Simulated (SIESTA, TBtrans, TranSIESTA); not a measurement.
# Green-function transport: 3 cation layers of cubic ZrO2(001), half an oxygen layer at either face, between Ni(100) leads, part 3 of 4

How much does the conductance of 3 cation layers of cubic ZrO2(001), half an oxygen layer at either face, between Ni(100) leads change when one lead's moments are turned? The current runs along the third cell vector; the first and last atoms are layers of the leads.

SIESTA 5.4.2, TranSIESTA 5.4.2 and TBtrans 5.4.2; PBE, numerical atomic orbitals (SZP), PseudoDojo norm-conserving files converted to PSML; Green functions with half-infinite leads (the session's first sound run).

So far. Step 2 (Bulk run of the lead): SIESTA lists orbital radii in bohr. The longest on the lead's atoms, 6.17 bohr, is 3.26 Å, so two such orbitals overlap up to 6.53 Å; the nearest atoms of layers two apart are 8.97 Å apart. The projectors of the pseudopotentials let the Hamiltonian reach a little farther than the overlap. Step 3 (The junction at zero bias, case parallel): The open region is not held to a fixed charge; it ends 8.9e-4 electron under neutrality, which is small.

**4. T(E) at 0 V, case parallel**

This step: PBE, numerical atomic orbitals (SZP), PseudoDojo norm-conserving files converted to PSML; open system by non-equilibrium Green functions (TBtrans 5.4.2).

T(E) comes from the Green function of the saved Hamiltonian with both leads attached, energy by energy.

Input file TBT.fdf:

```
TS.Voltage 0 eV
%block TBT.k
  14 0 0 0.0
  0 14 0 0.0
  0 0 1 0.0
%endblock TBT.k
%block TBT.Contour.line
  from -1.02 eV to 1.02 eV
  delta 0.04 eV
  method mid-rule
%endblock TBT.Contour.line
TBT.T.Bulk true
TBT.DOS.Gf true
TBT.T.Eig 0
TBT.Elecs.Eta 0.0001 eV
%include DEV.fdf
```

Launch:

```bash
OMP_NUM_THREADS=1 mpirun -n 4 tbtrans TBT.fdf > parallel.tbt0.out
```

Output:

```text
[set-up: chosen lines alone; mixer, timer, moment and ruler lines and repeats of a warning are left out throughout]
                           *  WELCOME TO TBtrans  *
reinit: Reading from file TBT.fdf
reinit: System Label: DEV
tbt: Number of transport k-points = 100
tbt: Electronic temperature (reference)             =  300.0000 K
tbt: No applied bias
tbt:           >> Electrodes <<
tbt: >> Left
tbt:   Chemical shift                               =    0.000000 eV
tbt:   Electronic temperature                       =  300.000000 K
tbt:   Electrode self-energy imaginary Eta          =  0.1000E-03 eV
tbt: >> Right
tbt:   Chemical shift                               =    0.000000 eV
tbt:   Electronic temperature                       =  300.000000 K
tbt:   Electrode self-energy imaginary Eta          =  0.1000E-03 eV
ts:              >> TBtrans contour <<
 Left principal cell is perfect!
 Right principal cell is perfect!
Region (19): [A]-device
  [ 9 -- 27 ]
  [ 1 -- 8 ]
  [ 9 -- 14 ]
  [ 28 -- 35 ]
Region (4): [TRI] device region
tbt: [memory] sum of electrode and sparse: 7.886 MB
tbt: Estimated file size of DEV.TBT_UP.nc: 8.452 MB
[...]
Currents (ensure entire Fermi function window):
Left -> Right, V [V] / I [A]:  0.00000     V /  0.00000     A
Left -> Right, V [V] / P [W]:  0.00000     V /  0.00000     W
[...]
tbt: Estimated file size of DEV.TBT_DN.nc: 8.452 MB
[...]
Currents (ensure entire Fermi function window):
Left -> Right, V [V] / I [A]:  0.00000     V /  0.00000     A
Left -> Right, V [V] / P [W]:  0.00000     V /  0.00000     W
```

The job ended after 5.5 min (4 MPI ranks of Arm Neoverse V1, shared host; peak memory 0.25 GiB).

Numbers from this step:

```yaml
transmission_of_spin_up: 0.1356
transmission_of_spin_down: 0.06487
open_channels_spin_up: 1.637
open_channels_spin_down: 4.137
conductance: 0.1079 G₀
conductance_per_area: 6.75e13 S/m²
```

Each spin. The transmission by energy, zero at the Fermi level:

```
energy (eV)       up     down
     -1.000  0.00702  0.00378
     -0.960  0.00615  0.00591
     -0.880  0.00769   0.0140
     -0.840  0.00635   0.0359
     -0.800  0.00485   0.0221
     -0.720  0.00607   0.0765
     -0.680  0.00638   0.0328
     -0.640  0.00751   0.0485
     -0.560  0.00991   0.0203
     -0.520   0.0125   0.0393
     -0.440   0.0230   0.0270
     -0.400   0.0317   0.0264
     -0.360   0.0403   0.0300
     -0.280   0.0659   0.0489
     -0.240   0.0791   0.0654
     -0.200   0.0912   0.0733
     -0.120    0.112   0.0901
     -0.080    0.120   0.0754
     -0.040    0.127   0.0665
      0.000    0.136   0.0649
      0.040    0.150   0.0814
      0.080    0.173    0.125
      0.120    0.217    0.118
      0.200    0.296    0.127
      0.240    0.339    0.149
      0.280    0.372    0.104
      0.360    0.488    0.162
      0.400    0.481    0.111
      0.440    0.419    0.168
      0.520    0.324    0.111
      0.560    0.287   0.0592
      0.640    0.133   0.0495
      0.680    0.122   0.0470
      0.720   0.0680   0.0893
      0.800   0.0847   0.0757
      0.840   0.0860   0.0930
      0.880   0.0733    0.101
      0.960    0.126   0.0838
      1.000    0.145    0.121
```

At the mean Fermi level; k in fractions of b1, b2. Transmission by k, spin up, the first 40 of 100 rows:

```
      k1       k2    weight         t
 -0.4286        0    0.0102   4.60e-4
 -0.3571        0    0.0102    0.0025
 -0.2857        0    0.0102   0.03429
 -0.2143        0    0.0102    0.4545
 -0.1429        0    0.0102    0.8987
-0.07143        0    0.0102    0.4632
       0        0  0.005102    0.3208
     0.5        0  0.005102   2.60e-4
 -0.4286  0.07143    0.0102   4.67e-4
 -0.3571  0.07143    0.0102  0.002556
 -0.2857  0.07143    0.0102   0.02909
 -0.2143  0.07143    0.0102    0.3175
 -0.1429  0.07143    0.0102    0.9905
-0.07143  0.07143    0.0102    0.6095
       0  0.07143    0.0102    0.4633
 0.07143  0.07143    0.0102    0.6095
  0.1429  0.07143    0.0102    0.9905
  0.2143  0.07143    0.0102    0.3175
  0.2857  0.07143    0.0102   0.02909
  0.3571  0.07143    0.0102  0.002556
  0.4286  0.07143    0.0102   4.67e-4
     0.5  0.07143    0.0102   2.66e-4
 -0.4286   0.1429    0.0102   9.46e-4
 -0.3571   0.1429    0.0102  0.004442
 -0.2857   0.1429    0.0102   0.02524
 -0.2143   0.1429    0.0102    0.1399
 -0.1429   0.1429    0.0102    0.6401
-0.07143   0.1429    0.0102      0.99
       0   0.1429    0.0102    0.8985
 0.07143   0.1429    0.0102      0.99
  0.1429   0.1429    0.0102    0.6401
  0.2143   0.1429    0.0102    0.1399
  0.2857   0.1429    0.0102   0.02524
  0.3571   0.1429    0.0102  0.004442
  0.4286   0.1429    0.0102   9.46e-4
     0.5   0.1429    0.0102   3.98e-4
 -0.4286   0.2143    0.0102  0.003632
 -0.3571   0.2143    0.0102   0.01568
 -0.2857   0.2143    0.0102   0.03092
 -0.2143   0.2143    0.0102   0.06181
```

Mulliken DOS an atom, spin up over height of the atomic layer and energy from the Fermi level.

log10 of the mean of each cell in states/eV. Values, 12 rows by 12 columns:
```
-0.7 -0.7 -0.8  0.2 -0.9  0.3 -0.9  0.2 -0.8 -0.7 -0.7 -0.7
-0.8 -0.7 -0.8  0.3 -0.8  0.4 -0.5  1.1 -0.8 -0.7 -0.8 -0.8
-0.8 -0.8 -1.1  0.1 -1.1 -0.1 -1.1  0.1 -1.1 -0.8 -0.8 -0.8
-0.8 -0.7 -1.1  0.0 -1.1 -0.5 -1.1  0.0 -1.1 -0.7 -0.8 -0.8
-0.7 -0.7 -1.2 -0.2 -1.3 -0.6 -1.3 -0.2 -1.2 -0.7 -0.7 -0.7
-0.7 -0.7 -1.3 -0.4 -1.6 -0.9 -1.6 -0.4 -1.3 -0.7 -0.7 -0.8
-0.7 -0.7 -1.3 -0.8 -1.9 -1.1 -1.9 -0.8 -1.3 -0.7 -0.7 -0.7
-0.7 -0.6 -1.3 -1.0 -2.1 -1.3 -2.1 -1.0 -1.3 -0.6 -0.7 -0.8
-0.5 -0.3 -1.3 -1.2 -2.3 -1.6 -2.3 -1.2 -1.3 -0.3 -0.5 -0.5
 0.2  0.1 -1.2 -1.2 -2.2 -1.8 -2.2 -1.2 -1.2  0.1  0.2  0.2
 0.4  0.3 -1.1 -1.0 -2.1 -1.9 -2.1 -1.0 -1.1  0.3  0.3  0.3
 0.2  0.3 -1.0 -1.0 -2.0 -1.9 -2.0 -1.0 -1.0  0.3  0.2  0.1
```
Columns: height of the atomic layer (Å) from 7.92 to 24.9 (not evenly spaced); rows upwards: energy from the Fermi level (eV) from -1 to 1.

At the mean Fermi level; k in fractions of b1, b2. Transmission by k, spin down, the first 40 of 100 rows:

```
      k1       k2    weight         t
 -0.4286        0    0.0102  0.001898
 -0.3571        0    0.0102  0.003921
 -0.2857        0    0.0102   0.01377
 -0.2143        0    0.0102    0.4731
 -0.1429        0    0.0102   0.02367
-0.07143        0    0.0102    0.1364
       0        0  0.005102    0.1863
     0.5        0  0.005102  0.001397
 -0.4286  0.07143    0.0102  0.002554
 -0.3571  0.07143    0.0102  0.003034
 -0.2857  0.07143    0.0102   0.02333
 -0.2143  0.07143    0.0102    0.2354
 -0.1429  0.07143    0.0102   0.02578
-0.07143  0.07143    0.0102   0.05569
       0  0.07143    0.0102     0.138
 0.07143  0.07143    0.0102   0.05569
  0.1429  0.07143    0.0102   0.02578
  0.2143  0.07143    0.0102    0.2354
  0.2857  0.07143    0.0102   0.02333
  0.3571  0.07143    0.0102  0.003034
  0.4286  0.07143    0.0102  0.002554
     0.5  0.07143    0.0102  0.002441
 -0.4286   0.1429    0.0102  0.004332
 -0.3571   0.1429    0.0102  0.008452
 -0.2857   0.1429    0.0102   0.02831
 -0.2143   0.1429    0.0102   0.03102
 -0.1429   0.1429    0.0102    0.8897
-0.07143   0.1429    0.0102   0.02605
       0   0.1429    0.0102   0.02387
 0.07143   0.1429    0.0102   0.02605
  0.1429   0.1429    0.0102    0.8897
  0.2143   0.1429    0.0102   0.03102
  0.2857   0.1429    0.0102   0.02831
  0.3571   0.1429    0.0102  0.008452
  0.4286   0.1429    0.0102  0.004332
     0.5   0.1429    0.0102  0.002973
 -0.4286   0.2143    0.0102   0.01319
 -0.3571   0.2143    0.0102   0.05167
 -0.2857   0.2143    0.0102   0.07306
 -0.2143   0.2143    0.0102   0.01087
```

Mulliken DOS an atom, spin down over height of the atomic layer and energy from the Fermi level.

Ten even steps from '_' (0.01 states/eV) to '@' (2.98 states/eV), each cell a mean:
```
______==__++__==________
__..__%%__@@__%%__..____
______::__--__::________
______::__--__::________
__..__::__::__::__..____
__--__==__..__==__::____
..::__--______--__::....
----__--__..__--__--::--
==--__..______..__--==++
##**__..______..__++####
++++__..______..__++++==
==++______________++==--
--==______________++====
--++______________++----
--++______________++----
--++______________++--==
==@@__::______::__@@====
++##______________##====
--++______________++--==
==##______________**====
--**______________**--==
--==______________==----
```
Columns: height of the atomic layer (Å) from 7.92 to 24.9 (not evenly spaced); rows upwards: energy from the Fermi level (eV) from -1 to 1.

Each spin. The open channels of the lead by energy, zero at the Fermi level:

```
energy (eV)    up  down
     -1.000  4.09  3.05
     -0.920  4.26  3.49
     -0.880  4.46  3.72
     -0.800  4.73  3.68
     -0.720  5.13  3.64
     -0.640  4.05  3.77
     -0.600  3.26  3.69
     -0.520  1.68  3.50
     -0.440  1.68  3.48
     -0.360  1.56  3.55
     -0.320  1.58  3.67
     -0.240  1.58  3.67
     -0.160  1.58  3.81
     -0.120  1.66  3.89
     -0.040  1.64  4.20
      0.000  1.64  4.14
      0.040  1.72  4.44
      0.120  1.72  4.63
      0.160  1.72  4.28
      0.240  1.80  2.83
      0.320  1.80  2.45
      0.360  1.72  2.48
      0.440  1.76  1.58
      0.520  1.82  1.58
      0.600  1.86  1.70
      0.640  1.86  1.80
      0.720  1.86  1.74
      0.800  1.88  1.82
      0.880  1.84  1.82
      0.920  1.88  1.82
      1.000  1.88  1.82
```

Each spin; device region. Density of states against energy, zero at the Fermi level; read off at these points; values in states/eV:

```
energy (eV)    up  down
     -1.000  18.2  12.0
     -0.960  15.1  12.8
     -0.880  17.5  13.5
     -0.840  19.7  20.5
     -0.800  20.1  16.8
     -0.720  24.7  15.5
     -0.680  25.6  12.4
     -0.640  22.1  14.4
     -0.560  10.8  15.4
     -0.520  4.58  25.1
     -0.440  4.26  15.0
     -0.400  3.57  13.6
     -0.360  2.89  12.2
     -0.280  2.54  12.8
     -0.240  2.48  13.3
     -0.200  2.44  12.4
     -0.120  2.78  16.5
     -0.080  2.91  13.9
     -0.040  2.60  15.0
      0.000  2.56  15.2
      0.040  2.72  16.5
      0.080  2.88  17.8
      0.120  3.11  24.3
      0.200  3.76  16.2
      0.240  3.86  14.4
      0.280  3.93  11.0
      0.360  4.72  13.7
      0.400  4.67  7.40
      0.440  4.52  7.01
      0.520  4.55  10.9
      0.560  4.80  4.69
      0.640  4.51  6.00
      0.680  6.46  4.20
      0.720  3.99  6.42
      0.800  62.7  5.20
      0.840  8.99  6.62
      0.880  7.65  9.78
      0.960  6.39  5.01
      1.000  6.31   6.5
```

The conductance is 0.108 G0. By hand: With G0 = 2e²/h = 77.48 µS, G = 0.108 × 77.48 µS = 8.36 µS, a resistance of 120 kΩ a cell. Per area that is a resistance of 0.0148 Ω µm².

**5. The second electrode, moments turned, case antiparallel**

This step: PBE, numerical atomic orbitals (SZP), PseudoDojo norm-conserving files converted to PSML; periodic bulk run (SIESTA 5.4.2).

System of this step: principal layer of the right lead, moments turned. The cell holds 8 atoms: 8 Ni. Cell: a = 3.520 Å, b = 3.520 Å, c = 7.040 Å, α = 90.0°, β = 90.0°, γ = 90.0°. The structure's axis is c.

With opposed moments the two leads differ, so the upper one needs an electrode run of its own, started with the moments turned.

Input file ELECR.fdf:

```
SystemLabel ELECR
NumberOfAtoms 8
NumberOfSpecies 3
%block ChemicalSpeciesLabel
  1 28 Ni
  2 8 O
  3 40 Zr
%endblock ChemicalSpeciesLabel
LatticeConstant 1.0 Ang
%block LatticeVectors
  3.520000 0.000000 0.000000
  0.000000 3.520000 0.000000
  0.000000 0.000000 7.040000
%endblock LatticeVectors
AtomicCoordinatesFormat Ang
%block AtomicCoordinatesAndAtomicSpecies
  0.000000 0.000000 0.880000 1
  1.760000 1.760000 0.880000 1
  1.760000 0.000000 2.640000 1
  0.000000 1.760000 2.640000 1
  0.000000 0.000000 4.400000 1
  1.760000 1.760000 4.400000 1
  1.760000 0.000000 6.160000 1
  0.000000 1.760000 6.160000 1
%endblock AtomicCoordinatesAndAtomicSpecies
%block DM.InitSpin
  1 -0.70
  2 -0.70
  3 -0.70
  4 -0.70
  5 -0.70
  6 -0.70
  7 -0.70
  8 -0.70
%endblock DM.InitSpin
XC.Functional GGA
XC.Authors PBE
PAO.BasisSize SZP
PAO.EnergyShift 0.01 Ry
PAO.SplitNorm 0.15
Mesh.Cutoff 300 Ry
ElectronicTemperature 300 K
Spin polarized
MaxSCFIterations 200
SCF.MustConverge true
SCF.DM.Tolerance 0.0001
SCF.H.Tolerance 0.001 eV
SCF.Mixer.Method Pulay
SCF.Mixer.Weight 0.05
SCF.Mixer.History 10
WriteMullikenPop 1
%block kgrid.MonkhorstPack
  8 0 0 0.0
  0 8 0 0.0
  0 0 14 0.0
%endblock kgrid.MonkhorstPack
Diag.ParallelOverK true
TS.HS.Save true
TS.DE.Save true
```

Launch:

```bash
OMP_NUM_THREADS=1 mpirun -n 4 siesta ELECR.fdf > antiparallel.lead2.out
```

Output:

```text
[set-up: chosen lines alone; mixer, timer, moment and ruler lines and repeats of a warning are left out throughout]
                           *  WELCOME TO SIESTA  *
reinit: Reading from file ELECR.fdf
reinit: System Label: ELECR
Semicore shell(s) with  8 electrons included in the valence for Ni
Semicore shell(s) with  8 electrons included in the valence for Zr
# WARNING: This information might be incomplete!
siesta: System type = bulk
initatomlists: Number of atoms, orbitals, and projectors:      8   104   144
redata: Spin configuration                          = collinear
redata: Mesh Cutoff                                 =   300.0000 Ry
redata: Max. number of SCF Iter                     =      200
Total number of electrons:   144.000000
siesta: k-grid: Number of k-points = 488
Attempting to read DM from file... Failed...
InitMesh: MESH = 40 x 40 x 80 = 128000
InitMesh: Mesh cutoff (required, used) =   300.000   356.892 Ry
[...]
iscf     Eharris(eV)        E_KS(eV)     FreeEng(eV)     dDmax    Ef(eV) dHmax(eV)
   scf:    1   -36497.288257   -36504.011652   -36504.039781  0.908324 -0.923152  7.691392
   scf:    2   -36507.354956   -36505.715474   -36505.744220  0.014383 -1.170567  6.799245
   scf:    3   -36513.530767   -36511.600892   -36511.633299  0.094168 -3.000851  0.279382
   scf:    4   -36511.632590   -36511.620153   -36511.652480  0.003490 -2.927597  0.176756
   scf:    5   -36511.648550   -36511.634660   -36511.666666  0.005964 -2.913692  0.027571
   scf:    6   -36511.634617   -36511.634641   -36511.666645  0.000157 -2.911573  0.032121
   scf:    7   -36511.636331   -36511.635421   -36511.667226  0.002407 -2.919221  0.004870
   scf:    8   -36511.635537   -36511.635479   -36511.667245  0.000507 -2.920243  0.008555
   scf:    9   -36511.635486   -36511.635483   -36511.667251  0.000063 -2.918852  0.003753
   scf:   10   -36511.635483   -36511.635483   -36511.667252  0.000019 -2.918430  0.002343
   scf:   11   -36511.635486   -36511.635484   -36511.667255  0.000267 -2.916233  0.003216
mix: Pulay -- inversion failed, > SVD [rank/size] 5 / 9
   scf:   12   -36511.635488   -36511.635486   -36511.667256  0.000045 -2.917038  0.000614
SCF Convergence by DM+H criterion
max |DM_out - DM_in|         :     0.0000454422
max |H_out - H_in|      (eV) :     0.0006139531
SCF cycle converged after 12 iterations
[...]
siesta: E_KS(eV) =           -36511.6355
[...]
Max    0.000000    constrained
[...]
siesta: Final energy (eV):
siesta:  Band Struct. =   -5303.884533
siesta:       Kinetic =   17377.446427
siesta:       Hartree =   10291.362965
siesta:         Edftu =       0.000000
siesta:       Eso     =       0.000000
siesta:    Ext. field =       0.000000
siesta:         Exch. =   -4441.256881
siesta:         Corr. =    -241.070225
siesta:     Bulk bias =       0.000000
siesta:   Exch.-corr. =   -4682.327106
siesta:  Ion-electron =  -38409.062601
siesta:       Ion-ion =  -21089.055172
siesta:       Ekinion =       0.000000
siesta: D3 dispersion =       0.000000
siesta:         Total =  -36511.635486
siesta:         Fermi =      -2.917038
[...]
WARNING: BASIS_ENTHALPY and BASIS_HARRIS_ENTHALPY files are deprecated. They will be removed in future releases.
[...]
Mulliken Atomic Populations:
Atom #   charge [q] valence [e]      Sz [e]  Species
     1    -0.000000   18.000000   -0.690856  Ni
     2    -0.000000   18.000000   -0.690856  Ni
     3    -0.000000   18.000000   -0.690856  Ni
     4    -0.000000   18.000000   -0.690856  Ni
     5     0.000000   18.000000   -0.690856  Ni
     6     0.000000   18.000000   -0.690856  Ni
     7     0.000000   18.000000   -0.690856  Ni
     8     0.000000   18.000000   -0.690856  Ni
-------------------------------------------
 Total    -0.000000               -5.526846
[...]
Job completed
Job completed
```

Run time: 35 s. Hardware: 4 MPI ranks; peak memory 0.76 GiB.

Numbers from this step:

```yaml
orbitals: 104
```

Mulliken moment by atom:

```
atom  Mulliken moment (μB)
 Ni1                -0.690
 Ni2                -0.690
 Ni3                -0.690
 Ni4                -0.690
 Ni5                -0.690
 Ni6                -0.690
 Ni7                -0.690
 Ni8                -0.690
```

(Continued in part 4 of 4.)

[Logs are printed without paths, hosts, clocks, repeated set-up lines and the standing remarks that a program may print on its own settings, such as how far it seeks lower states.]

[Hosts, paths, dates, database ids (printed as entryN), source tags and the programs' standing remarks are cut or masked in the printed files.]

[The hand estimate by Mott's formula is printed only where it lies within 25 % of the full integral.]
